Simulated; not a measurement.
**Stretching the linear Cr chain**

Wanted: energy, moment and open channels of the linear Cr chain from 12 % compression to 30 % stretch.

Method: DFT PBE, plane waves, PAW; relaxation of a chain's period, in the first sound run; inputs show where later runs differ.

## (1) Starting point

The cell holds 1 atom: 1 Cr. Its edges and angles: a = 7.500 Å, b = 7.500 Å, c = 2.585 Å, α = 90.0°, β = 90.0°, γ = 90.0°. Vacuum lies along a and b. The structure's axis is c.

## (2) Relaxing the period

Band widths follow the bond lengths, so the chain is relaxed first. The atoms and the third cell vector are free; the box across stays fixed as vacuum. Moments are seeded so that a magnetic state can form if it lies lower. A Fermi-Dirac smearing is set since the result may be a metal. The pressure printed is a third of the stress's trace over the whole box, vacuum included; only the stress along the axis is relaxed.

File input.yaml:

```yaml
crystal:
  lattice:
    - [7.5, 0.0, 0.0]
    - [0.0, 7.5, 0.0]
    - [0.0, 0.0, 2.5854]
  atoms:
    - { symbol: Cr, position: [0.5, 0.5, 0.0], spin: 5.0 }
magnetization:
  spin_polarized: true
kpoints:
  mp_grid: { grid: [1, 1, 31] }
scf:
  occupations: { method: fermi_dirac, width: 0.05 }
hamiltonian:
  xc: pbe
relax:
  cell: { fix: [a, b, alpha, beta, gamma] }
  max_steps: 60
```

On the command line:

```console
> dft run input.yaml --threads 4 --pin off --max-ram 8192MiB --backend cpu --events-out ev --progress --plain --runs-dir out
```

Numbers of over 12 decimals in the logs are rounded to 6 here.

What it wrote:

```text
Engine: dft, aarch64-unknown-linux-gnu
Pseudopotentials: kind: paw
Pseudopotential: Cr, paw, valence charge 14, recommended cutoff 420 eV (normal), Cr.paw
Functional definition: PBE
  parameter kappa = 0.804
  parameter beta = 0.066725
  exchange = pbe_x(kappa = kappa, mu = beta*pi^2/3)
  correlation = pbe_c(beta = beta)
Crystal: 1 atoms, lattice volume = 145.429 Å³
Basis set: ecut = 420 eV, 2857 PW (Γ), exchange–correlation on 108×108×36 points (8 copies of the dense FFT grid, shifted against one another)
Bands: 14, of which v1, the nominal top of the filled ones, is band 7 counted from 1 (6 counted from 0)
Symmetry: 16 space group operations
Space group: P4/mmm (ITA 123), of the structure as read, at distance tolerance 5.3e-5 Å
Magnetic group: BNS 123.339 (UNI 999), of the structure as read, at distance tolerance 5.3e-5 Å
k-points: 16 of 31
Non-local potential: Cr, projectors of the file, l = 0: 3, l = 1: 2, l = 2: 3, l = 3: 1
PAW form: soft (Blöchl's): semilocal exchange-correlation on the pseudo side does not see the compensation charge
PAW one-centre angular grid: Cr, 590 points (default); XC on 64 Gauss nodes
Initial density: superposition of atomic densities (neutral atoms: chi_scale 0, normalization atom)
Starting moments: Σ|m| = 5 μB on 1 of 1 site
Initial wavefunctions: pseudopotential atomic-orbital guess
Functional: x = pbe(κ = 0.804, μ = 0.219515), c = pbe(β = 0.066725)
iter 1 solved again at ethr=5.38e-4 eV; its pass at ethr=3.10e-3 eV (dr2=7.53e-2 eV) is discarded
SCF iter   1: F=—  HF=-3374.185633 eV  |F-HF|=—  |Δ(HF+E_count)|=         —  Δρ=5.93e-3 (↑5.93e-3 ↓3.95e-3)  dr2=7.71e-2  dr2_m=1.71e-2  M=5.076 μB ∫|m|=5.076 μB  β_m=0.30  ethr=5.38e-4  ⟨swp⟩=1.0  Hψ=2964  notcnv=0
Mixer restart at iter 1: flushing history
preconditioner: auto → LDOS  [metal: Δε(μ)=0.058 eV  Ē_g=5.233 eV  σ=0.050 eV  W_gap=0.28  n_scr=12 (ndim 8)  ℏωp=7.5 eV  f_vac=0.637  D(μ)=1.64/eV (n_scr^D=8)]
spin=Collinear: LDOS preconditioning applied to the charge; magnetization (m = ρ↑ − ρ↓) channel mixes plain (no charge-response kernel on spin).
SCF iter   2: F=—  HF=-3374.226298 eV  |F-HF|=—  |Δ(HF+E_count)|=         —  Δρ=5.65e-3 (↑5.65e-3 ↓3.52e-3)  dr2=5.15e-2  dr2_m=1.69e-2  M=5.050 μB ∫|m|=5.051 μB  β_m=0.30  ethr=5.38e-4  ⟨swp⟩=2.0  Hψ=642  notcnv=0
Mixer restart at iter 2: flushing history
SCF iter   3: F=—  HF=-3374.239680 eV  |F-HF|=—  |Δ(HF+E_count)|=   1.34e-2  Δρ=3.79e-3 (↑3.79e-3 ↓2.67e-3)  dr2=2.52e-2  dr2_m=8.41e-3  M=5.053 μB ∫|m|=5.053 μB  β_m=0.62  ethr=3.68e-4  ⟨swp⟩=2.0  Hψ=649  notcnv=0
SCF iter   4: F=—  HF=-3374.261692 eV  |F-HF|=—  |Δ(HF+E_count)|=   2.20e-2  Δρ=1.53e-3 (↑1.53e-3 ↓7.31e-4)  dr2=1.84e-3  dr2_m=1.44e-3  M=5.042 μB ∫|m|=5.042 μB  β_m=0.62  ethr=1.80e-4  ⟨swp⟩=2.4  Hψ=787  notcnv=0
SCF iter   5: F=—  HF=-3374.263517 eV  |F-HF|=—  |Δ(HF+E_count)|=   1.83e-3  Δρ=3.69e-4 (↑3.69e-4 ↓2.57e-4)  dr2=8.40e-5  dr2_m=1.06e-4  M=5.041 μB ∫|m|=5.041 μB  β_m=0.81  ethr=1.31e-5  ⟨swp⟩=2.5  Hψ=940  notcnv=0
SCF iter   6: F=—  HF=-3374.263808 eV  |F-HF|=—  |Δ(HF+E_count)|=   2.91e-4  Δρ=3.79e-5 (↑3.79e-5 ↓3.19e-5)  dr2=2.16e-6  dr2_m=9.96e-7  M=5.039 μB ∫|m|=5.040 μB  β_m=0.84  ethr=6.00e-7  ⟨swp⟩=2.1  Hψ=801  notcnv=0
SCF iter   7: F=—  HF=-3374.263818 eV  |F-HF|=—  |Δ(HF+E_count)|=   9.80e-6  Δρ=2.12e-5 (↑2.12e-5 ↓5.40e-6)  dr2=5.59e-7  dr2_m=1.73e-7  M=5.039 μB ∫|m|=5.040 μB  β_m=0.92  ethr=1.54e-8  ⟨swp⟩=2.0  Hψ=834  notcnv=0
SCF iter   8: F=—  HF=-3374.263819 eV  |F-HF|=—  |Δ(HF+E_count)|=   6.34e-7  Δρ=5.93e-6 (↑5.93e-6 ↓2.26e-6)  dr2=5.86e-8  dr2_m=1.09e-8  M=5.039 μB ∫|m|=5.040 μB  β_m=0.96  ethr=3.99e-9  ⟨swp⟩=2.0  Hψ=552  notcnv=0
SCF iter   9: F=-3374.263819 eV  HF=-3374.263819 eV  |F-HF|=2.44e-10  |Δ(HF+E_count)|=   4.77e-8  Δρ=5.55e-7 (↑5.55e-7 ↓2.51e-7)  dr2=1.06e-10  dr2_m=1.98e-10  M=5.039 μB ∫|m|=5.040 μB  ethr=4.19e-10  ⟨swp⟩=2.0  Hψ=1397  notcnv=0
SCF 1 converged in 9 iterations: F = -3374.263819 eV  dr2 = 1.06e-10
  greatest PAW one-centre occupation: 1.000 electrons in one spin orbital (limit 2), on the Cr atom at site 0 (counted from 0), in its partial waves of l = 0
relax step   1: F+E_penalty+E_count = -3374.26381871 eV  Δ(F+E_penalty+E_count) = +0.000e0 eV  max|allowed force component| = 0.000e0 eV/Å  Δτ_max = 0.0000 Å  P = +0.627 GPa  Ω = 145.429 Å³  fix = [a, b, alpha, beta, gamma]  reactions: a -0.183, b -0.183 GPa  (9 SCF iters, dr2 threshold 1.00e-7 eV, accepted)
Crystal: 1 atoms, lattice volume = 150.926 Å³
Basis set: ecut = 420 eV, 3017 PW (Γ), exchange–correlation on 108×108×36 points (8 copies of the dense FFT grid, shifted against one another)
Initial density: handed on by an earlier stage of this run
Starting moments: Σ|m| = 5 μB on 1 of 1 site; this step starts from the density that it was given
Initial wavefunctions: those handed on with the density
iter 1 solved again at ethr=1.12e-5 eV; its pass at ethr=3.10e-3 eV (dr2=1.56e-3 eV) is discarded
SCF iter   1: F=—  HF=-3374.315388 eV  |F-HF|=—  |Δ(HF+E_count)|=         —  Δρ=2.38e-3 (↑2.38e-3 ↓1.60e-3)  dr2=1.73e-3  dr2_m=5.20e-3  M=5.067 μB ∫|m|=5.067 μB  β_m=0.30  ethr=1.12e-5  ⟨swp⟩=2.0  Hψ=2919  notcnv=0
preconditioner: auto → none  [insulator: Δε(μ)=0.115 eV  Ē_g=4.963 eV  σ=0.050 eV  W_gap=0.52  n_scr=12 (ndim 8)  ℏωp=7.4 eV  f_vac=0.665  D(μ)=1.56/eV (n_scr^D=8)  ε∞_Penn≈3.2]
SCF iter   2: F=—  HF=-3374.315865 eV  |F-HF|=—  |Δ(HF+E_count)|=   4.77e-4  Δρ=1.40e-3 (↑1.40e-3 ↓1.16e-3)  dr2=4.14e-4  dr2_m=2.17e-3  M=5.064 μB ∫|m|=5.065 μB  β_m=0.50  ethr=1.12e-5  ⟨swp⟩=2.4  Hψ=684  notcnv=0
SCF iter   3: F=—  HF=-3374.316943 eV  |F-HF|=—  |Δ(HF+E_count)|=   1.08e-3  Δρ=5.41e-4 (↑5.41e-4 ↓3.09e-4)  dr2=1.32e-4  dr2_m=2.31e-4  M=5.059 μB ∫|m|=5.060 μB  β_m=0.49  ethr=2.96e-6  ⟨swp⟩=2.0  Hψ=804  notcnv=0
SCF iter   4: F=—  HF=-3374.316988 eV  |F-HF|=—  |Δ(HF+E_count)|=   4.52e-5  Δρ=5.86e-5 (↑5.86e-5 ↓4.53e-5)  dr2=4.51e-6  dr2_m=2.82e-6  M=5.056 μB ∫|m|=5.057 μB  β_m=0.75  ethr=9.43e-7  ⟨swp⟩=2.5  Hψ=738  notcnv=0
SCF iter   5: F=—  HF=-3374.317018 eV  |F-HF|=—  |Δ(HF+E_count)|=   3.05e-5  Δρ=1.77e-5 (↑1.77e-5 ↓1.17e-5)  dr2=2.07e-7  dr2_m=2.44e-7  M=5.055 μB ∫|m|=5.055 μB  β_m=0.87  ethr=3.22e-8  ⟨swp⟩=2.2  Hψ=764  notcnv=0
SCF iter   6: F=—  HF=-3374.317023 eV  |F-HF|=—  |Δ(HF+E_count)|=   4.59e-6  Δρ=9.64e-6 (↑9.64e-6 ↓2.87e-6)  dr2=1.56e-7  dr2_m=4.03e-8  M=5.054 μB ∫|m|=5.054 μB  β_m=0.94  ethr=1.48e-9  ⟨swp⟩=2.4  Hψ=747  notcnv=0
[...]
SCF 3 converged in 6 iterations: F = -3374.330562 eV  dr2 = 2.85e-9
relax step   3: F+E_penalty+E_count = -3374.33056228 eV  Δ(F+E_penalty+E_count) = -1.354e-2 eV  max|allowed force component| = 0.000e0 eV/Å  Δτ_max = 0.0000 Å  P = -0.058 GPa  Ω = 154.820 Å³  energy of the carried Pulay correction = -2.632e-4 eV  fix = [a, b, alpha, beta, gamma]  reactions: a -0.196, b -0.196 GPa  (6 SCF iters, dr2 threshold 1.00e-7 eV, accepted)
[...]
relax step   4: F+E_penalty+E_count = -3374.33144353 eV  Δ(F+E_penalty+E_count) = -8.813e-4 eV  max|allowed force component| = 0.000e0 eV/Å  Δτ_max = 0.0000 Å  P = -0.133 GPa  Ω = 156.203 Å³  energy of the carried Pulay correction = -2.999e-4 eV  fix = [a, b, alpha, beta, gamma]  reactions: a -0.198, b -0.198 GPa  (6 SCF iters, dr2 threshold 1.00e-7 eV, accepted)
Basis set: ecut = 420 eV, 3105 PW (Γ), exchange–correlation on 108×108×40 points (8 copies of the dense FFT grid, shifted against one another)
Initial wavefunctions: pseudopotential atomic-orbital guess (no wavefunctions were taken with the density)
iter 1 solved again at ethr=6.82e-7 eV; its pass at ethr=3.10e-3 eV (dr2=9.55e-5 eV) is discarded
SCF iter   1: F=—  HF=-3374.329181 eV  |F-HF|=—  |Δ(HF+E_count)|=         —  Δρ=1.83e-4 (↑1.83e-4 ↓7.65e-5)  dr2=6.85e-5  dr2_m=5.62e-6  M=5.080 μB ∫|m|=5.081 μB  β_m=0.65  ethr=6.82e-7  ⟨swp⟩=3.2  Hψ=3467  notcnv=0
preconditioner: auto → LDOS  [metal: Δε(μ)=0.078 eV  Ē_g=4.799 eV  σ=0.050 eV  W_gap=0.37  n_scr=8 (ndim 8)  ℏωp=7.3 eV  f_vac=0.660  D(μ)=1.75/eV (n_scr^D=8)]
spin=Collinear: LDOS preconditioning applied to the charge; magnetization (m = ρ↑ − ρ↓) channel mixes plain (no charge-response kernel on spin).
SCF iter   2: F=—  HF=-3374.331826 eV  |F-HF|=—  |Δ(HF+E_count)|=   2.64e-3  Δρ=6.37e-5 (↑6.37e-5 ↓4.13e-5)  dr2=6.68e-6  dr2_m=6.61e-7  M=5.081 μB ∫|m|=5.081 μB  β_m=0.47  ethr=4.89e-7  ⟨swp⟩=2.2  Hψ=736  notcnv=0
SCF iter   3: F=—  HF=-3374.332306 eV  |F-HF|=—  |Δ(HF+E_count)|=   4.79e-4  Δρ=3.61e-5 (↑3.61e-5 ↓2.50e-5)  dr2=4.04e-6  dr2_m=3.30e-7  M=5.081 μB ∫|m|=5.082 μB  β_m=0.74  ethr=4.77e-8  ⟨swp⟩=2.2  Hψ=724  notcnv=0
SCF iter   4: F=—  HF=-3374.332755 eV  |F-HF|=—  |Δ(HF+E_count)|=   4.49e-4  Δρ=2.09e-5 (↑2.09e-5 ↓5.09e-6)  dr2=8.02e-7  dr2_m=1.09e-7  M=5.081 μB ∫|m|=5.082 μB  β_m=0.62  ethr=2.89e-8  ⟨swp⟩=2.6  Hψ=758  notcnv=0
SCF iter   5: F=—  HF=-3374.332762 eV  |F-HF|=—  |Δ(HF+E_count)|=   7.48e-6  Δρ=4.01e-6 (↑4.01e-6 ↓2.28e-6)  dr2=1.01e-7  dr2_m=3.60e-9  M=5.082 μB ∫|m|=5.082 μB  β_m=0.77  ethr=5.73e-9  ⟨swp⟩=2.5  Hψ=747  notcnv=0
SCF iter   6: F=—  HF=-3374.332763 eV  |F-HF|=—  |Δ(HF+E_count)|=   6.68e-7  Δρ=2.09e-6 (↑2.09e-6 ↓5.07e-7)  dr2=5.20e-9  dr2_m=1.49e-9  M=5.082 μB ∫|m|=5.082 μB  β_m=0.79  ethr=7.25e-10  ⟨swp⟩=1.8  Hψ=548  notcnv=0
SCF iter   7: F=—  HF=-3374.332763 eV  |F-HF|=—  |Δ(HF+E_count)|=   1.14e-7  Δρ=5.74e-7 (↑5.74e-7 ↓5.63e-7)  dr2=1.11e-9  dr2_m=2.03e-10  M=5.081 μB ∫|m|=5.082 μB  β_m=0.75  ethr=3.71e-11  ⟨swp⟩=1.8  Hψ=553  notcnv=0
SCF iter   8: F=—  HF=-3374.332763 eV  |F-HF|=—  |Δ(HF+E_count)|=   1.58e-9  Δρ=3.17e-7 (↑2.79e-7 ↓3.17e-7)  dr2=3.05e-11  dr2_m=1.12e-10  M=5.081 μB ∫|m|=5.082 μB  β_m=0.88  ethr=7.95e-12  ⟨swp⟩=1.8  Hψ=495  notcnv=0
SCF iter   9: F=—  HF=-3374.332776 eV  |F-HF|=—  |Δ(HF+E_count)|=   1.30e-5  Δρ=6.00e-7 (↑6.00e-7 ↓4.39e-7)  dr2=3.18e-9  dr2_m=1.32e-10  M=5.081 μB ∫|m|=5.082 μB  β_m=0.88  ethr=1.00e-12  ⟨swp⟩=4.3  Hψ=1124  notcnv=0
SCF iter  10: F=—  HF=-3374.332776 eV  |F-HF|=—  |Δ(HF+E_count)|=   1.13e-9  Δρ=5.82e-7 (↑5.82e-7 ↓4.31e-7)  dr2=2.99e-9  dr2_m=1.24e-10  M=5.081 μB ∫|m|=5.082 μB  β_m=0.62  ethr=1.00e-12  ⟨swp⟩=1.5  Hψ=463  notcnv=0
SCF iter  11: F=—  HF=-3374.332776 eV  |F-HF|=—  |Δ(HF+E_count)|=   2.01e-8  Δρ=4.28e-7 (↑4.28e-7 ↓2.23e-7)  dr2=1.01e-9  dr2_m=8.64e-11  M=5.081 μB ∫|m|=5.082 μB  β_m=0.67  ethr=1.00e-12  ⟨swp⟩=2.8  Hψ=743  notcnv=0
SCF iter  12: F=—  HF=-3374.332776 eV  |F-HF|=—  |Δ(HF+E_count)|=   1.45e-9  Δρ=3.08e-7 (↑3.08e-7 ↓2.33e-7)  dr2=8.03e-10  dr2_m=3.59e-11  M=5.081 μB ∫|m|=5.082 μB  β_m=0.73  ethr=1.00e-12  ⟨swp⟩=2.8  Hψ=683  notcnv=0
SCF iter  13: F=—  HF=-3374.332776 eV  |F-HF|=—  |Δ(HF+E_count)|=   5.81e-9  Δρ=1.70e-7 (↑1.70e-7 ↓1.17e-7)  dr2=2.40e-10  dr2_m=8.35e-12  M=5.081 μB ∫|m|=5.082 μB  β_m=0.86  ethr=1.00e-12  ⟨swp⟩=2.9  Hψ=712  notcnv=0
SCF iter  14: F=—  HF=-3374.332776 eV  |F-HF|=—  |Δ(HF+E_count)|=   1.79e-9  Δρ=5.49e-8 (↑5.49e-8 ↓3.84e-8)  dr2=2.68e-11  dr2_m=9.04e-13  M=5.081 μB ∫|m|=5.082 μB  β_m=0.93  ethr=1.00e-12  ⟨swp⟩=1.8  Hψ=546  notcnv=0
SCF iter  15: F=-3374.332776 eV  HF=-3374.332776 eV  |F-HF|=8.64e-12  |Δ(HF+E_count)|=  2.05e-10  Δρ=1.34e-8 (↑1.34e-8 ↓9.18e-9)  dr2=1.46e-12  dr2_m=5.31e-14  M=5.081 μB ∫|m|=5.082 μB  ethr=1.00e-12  ⟨swp⟩=3.3  Hψ=1490  notcnv=0
SCF 5 converged in 15 iterations: F = -3374.332776 eV  dr2 = 1.46e-12
relax step   5: F+E_penalty+E_count = -3374.33277627 eV  Δ(F+E_penalty+E_count) = -1.333e-3 eV  max|allowed force component| = 0.000e0 eV/Å  Δτ_max = 0.0000 Å  P = -0.111 GPa  Ω = 156.203 Å³  fix = [a, b, alpha, beta, gamma]  reactions: a -0.190, b -0.190 GPa  stress off target by 4.72e-2 GPa on what of the cell is left free  SCF on the basis re-selected at this cell (its energy is not comparable with the rows above)  (15 SCF iters)
basis re-selected at this cell: Δ(F+E_penalty+E_count) = -1.333e-3 eV, ΔP = +0.022 GPa vs the last step (what re-selecting the basis moved, of the pressure what is left beyond the Pulay correction that the steps carried, after the strain that the cell walked since its last selection, with what the two solves' SCF thresholds leave and, on support functions, any second-order correction that the steps lacked; it is no measure of the basis error at this ecutwfc). The dense FFT grid was sized anew with the basis: this SCF ran on 54×54×20 points, the steps before it on 54×54×18, so part of this shift can come from that change (see relax.cell in the input reference). [rest of the remark cut]
SCF converged after 15 iterations
Magnetization: 5.0814 μB (9.5407 up, 4.4593 down)
Absolute magnetization: 5.0818 μB (∫|ρ↑−ρ↓|, with the PAW one-centre terms)
Spin contamination: 0.0022 ħ² per cell (⟨S²⟩ above its minimum at these occupations)
Per-site moments (μB) at R_I (Å): [(4.177048, 1.145488)]
Free energy (F): -3374.332776 eV
Harris-Foulkes:  -3374.332776 eV  (|F-HF|=8.64e-12)
Internal energy: -3374.319086 eV  (E = F + TS)
E sigma→0 (E₀):  -3374.325931 eV
Entropy (-TS):   -0.013690 eV (-13.690 meV/atom)
Fermi energy:    -2.048805 eV
--- Per-component energies (eV) ---
  E_band       = -423.008271
  E_kinetic    = 340.568863
  E_local      = -3623.589023  (includes V_loc(G=0)·N_el)
  E_nonlocal   = 89.905956
  E_hartree    = 1596.977280
  E_xc         = -134.575237
  E_vxc        = -171.172154  (∫ρ·V_xc dr)
  E_paw        = -1203.620213  (= ΣΔE_a)
  E_vpaw       = -252.676884  (= ΣTr[D̂ρ^β])
  E_aug_tail   = 0.000377  (compensation charges beyond the density's cutoff)
  E_ewald      = -439.987090
  E_smearing   = -0.013690  (= −TS)
  E_closure    = -0.000000  (closes the sum)
  Σ components = -3374.332776   (vs F -3374.332776, Δ=0.00e0)
--- Forces (eV/Å), atoms counted from 1 ---
  atom   1  Cr     0.00000000     0.00000000     0.00000000
  max |Σ_I F_I| component: 7.57e-29 eV/Å
--- Stress (GPa, compression-positive) ---
       -0.190293       0.000000       0.000000
        0.000000      -0.190293       0.000000
        0.000000       0.000000       0.047238
  P = ⅓ Tr σ = -0.1111 GPa (-1.111 kbar)
--- Relaxed structure (4 steps of the walk, 4 accepted, 1 SCFs on fresh bases) ---
  F+E_penalty+E_count = -3374.33277627 eV   max|allowed force component| = 0.000e0 eV/Å   (the final SCF, on the basis selected at the relaxed cell)
  cell:  # Å, volume = 156.2029 Å³
    - [7.5, 0.0, 0.0]
    - [0.0, 7.5, 0.0]
    - [0.0, 0.0, 2.776940]
  atoms:
    - { symbol: Cr, position: [0.5, 0.5, 0.0] }
```

Run time: 7.3 s. Hardware: 4 threads of Arm Neoverse V1, shared host; peak memory 0.43 GiB; 25 s of CPU time.

The steps of the relaxation:

```csv
step,energy less that of the first step (eV),largest force component (eV/Å),pressure (GPa),volume (Å³)
1,0.0000,0.0000,0.63,145.43
2,-0.0532,0.0000,0.18,150.93
3,-0.0667,0.0000,-0.06,154.82
4,-0.0676,0.0000,-0.13,156.20
5*,-0.0690,0.0000,-0.11,156.20
```

Relaxation steps marked * repeat the geometry before them on a plane-wave basis chosen anew for their cell, so energy and pressure can jump there.

```csv
cell as run,before,after,change
c (Å),2.585,2.777,+7.4 %
```

Final coordinates:

```
Cr
1.0
     7.50000    0.00000    0.00000
     0.00000    7.50000    0.00000
     0.00000    0.00000    2.77694
Cr
1
Cartesian
  3.7500 3.7500 0.0000
```

Numbers from this step:

- energy at zero smearing: -3374.3259 eV
- total moment: 5.081 μB
- absolute moment: 5.082 μB
- cell length along the wire: 2.777 Å

Site moment by atom:

| atom | site moment (μB) |
| --- | --- |
| Cr1 | 4.18 |

The cell's length comes to 2.777 Å with an absolute moment of 5.08 μB a cell.

## (3) The chain at a fixed length, period over the relaxed period 0.88, k-mesh 1×1×33

This step: DFT PBE, plane waves, PAW; channels and complex bands of a perfect chain.

The period is set to 0.88 times the relaxed one: shorter bonds widen the bands.

The cell differs from the one that the last finished run ended in (c 2.777 → 2.444 Å).

input.yaml, the sections that differ from step 2:

```yaml
crystal:
  lattice:
    - [7.5, 0.0, 0.0]
    - [0.0, 7.5, 0.0]
    - [0.0, 0.0, 2.4437072762]
  atoms:
    - { symbol: Cr, position: [0.5, 0.5, 0.0], spin: 4.18 }
kpoints:
  mp_grid: { grid: [1, 1, 33] }
output:
  transmission:
    e_range: [-2, 2]
    de: 0.035
    kmesh: [1, 1]
    reduced_basis: true
    leads: [[0, 0]]
  stress: true
# magnetization, scf, hamiltonian: as in step 2
# relax: removed
```

What it wrote:

```text
[...]
Crystal: 1 atoms, lattice volume = 137.459 Å³
Basis set: ecut = 420 eV, 2665 PW (Γ)
Bands: 14, of which v1, the nominal top of the filled ones, is band 7 counted from 1 (6 counted from 0)
Symmetry: 16 space group operations
[...]
k-points: 17 of 33
[...]
Starting moments: Σ|m| = 4.18 μB on 1 of 1 site
[...]
SCF iter   9: F=-3374.088767 eV  HF=-3374.088767 eV  |F-HF|=7.37e-11  |Δ(HF+E_count)|=   1.37e-8  Δρ=7.07e-7 (↑7.07e-7 ↓3.31e-7)  dr2=3.02e-10  dr2_m=2.95e-10  M=5.037 μB ∫|m|=5.038 μB  ethr=1.49e-10  ⟨swp⟩=2.4  Hψ=1461  notcnv=0
SCF 1 converged in 9 iterations: F = -3374.088767 eV  dr2 = 3.02e-10
[...]
transmission: 8 of 48 steps passed
transmission: 12 of 48 steps passed
[...]
transmission: 48 of 48 steps passed
SCF converged after 9 iterations
Magnetization: 5.0372 μB (9.5186 up, 4.4814 down)
Absolute magnetization: 5.0376 μB (∫|ρ↑−ρ↓|, with the PAW one-centre terms)
[...]
Per-site moments (μB) at R_I (Å): [(3.843198, 1.008029)]
Free energy (F): -3374.088767 eV
[...]
Internal energy: -3374.081316 eV  (E = F + TS)
E sigma→0 (E₀):  -3374.085041 eV
Entropy (-TS):   -0.007451 eV (-7.451 meV/atom)
Fermi energy:    -1.514589 eV
[...]
--- Stress (GPa, compression-positive) ---
       -0.168620       0.000000       0.000000
        0.000000      -0.168620       0.000000
        0.000000       0.000000       5.018249
  P = ⅓ Tr σ = 1.5603 GPa (15.603 kbar)
--- Band table (eV; the first three rows and the last of 34) ---
  k-point 0 ↑: bands = [... 3 lower, -45.2850, -5.7984, -3.6997, -3.0046, -2.9945, -1.3307, -1.3307, -0.5647, ... 3 higher]
  k-point 1 ↑: bands = [... 3 lower, -45.2914, -5.7623, -3.6848, -2.9983, -2.9883, -1.4193, -1.4193, -0.4727, ... 3 higher]
  k-point 2 ↑: bands = [... 3 lower, -45.3103, -5.6545, -3.6405, -2.9795, -2.9700, -1.6173, -1.6173, -0.2632, ... 3 higher]
  k-point 16 ↓: bands = [... 3 lower, -41.2670, -0.8732, -0.8732, 1.6086, 1.6154, 1.7009, 2.5650, 6.5136, ... 3 higher]
--- Transmission ---
  basis      : 497 plane waves across, 4 finite elements along
  points     : 1, standing for a mesh of 1 x 1
  filling    : by the input's occupations and mesh, since the crystals that have channels conduct as metals do. If one of these is a semiconductor, that mesh has misplaced its level
  energies   : 115 from -2.000000 to 1.990000 eV about the Fermi level, 0.035000 eV apart; the leads are filled to 0.000000 eV, and channels, transmission and decay are at -0.005000 eV
  crystal 0  : Cr1, at the sites [0, 0], period 2.4437 Å: whole cells are its period
    offset         : up to 0.0000 Å between an atom of the period and one for which it stands
    filled         : 8.3 meV over the level at which it is neutral
    channels       : 3.000000e0 up, 1.000000e0 down
    conductance    : 2.7538e14 S/m² at 300 K; may be off by some 0.0 % by where its bands' edges are placed, 0.0 % from the distance to neutral
```

Run time: 28 s. Hardware: 4 threads; peak memory 0.59 GiB.

Reading the cycles: dr2 is the Hartree energy of the density residual (eV), the measure of convergence; HF is the Harris–Foulkes estimate of the energy, which meets the free energy F at convergence.

This step gave:

```
energy at zero smearing                                   : -3374.0850 eV
total moment                                              : 5.037 μB
absolute moment                                           : 5.038 μB
channels at the energy nearest the Fermi level, spin up   : 3
channels at the energy nearest the Fermi level, spin down : 1
conductance of the lead as this run defines it            : 1.999 G₀
band gap                                                  : 0 eV
```

Table of open channels of the lead by energy, zero at the Fermi level:

```csv
energy (eV),spin up,spin down
-2.000,4,0
-1.790,4,1
-1.615,4,1
-1.405,6,1
-1.195,6,1
-0.985,6,1
-0.810,6,1
-0.600,4,1
-0.390,4,1
-0.215,3,1
-0.005,3,1
0.205,1,1
0.415,1,1
0.590,1,1
0.800,1,4
1.010,3,4
1.185,3,4
1.395,3,4
1.605,3,4
1.815,3,4
```

Site moment by atom:

```
atom  site moment (μB)
 Cr1              3.84
```

At the computed energy nearest the Fermi level there are 3 spin-up and 1 spin-down channels, and the thermal average gives 2.00 G₀.

(Continued in part 2 of 3.)

[Logs are printed without paths, hosts, clocks, repeated set-up lines and the standing remarks that a program may print on its own settings, such as how far it seeks lower states.]

[Hosts, paths, dates, database ids (printed as entryN), source tags and the programs' standing remarks are cut or masked in the printed files.]
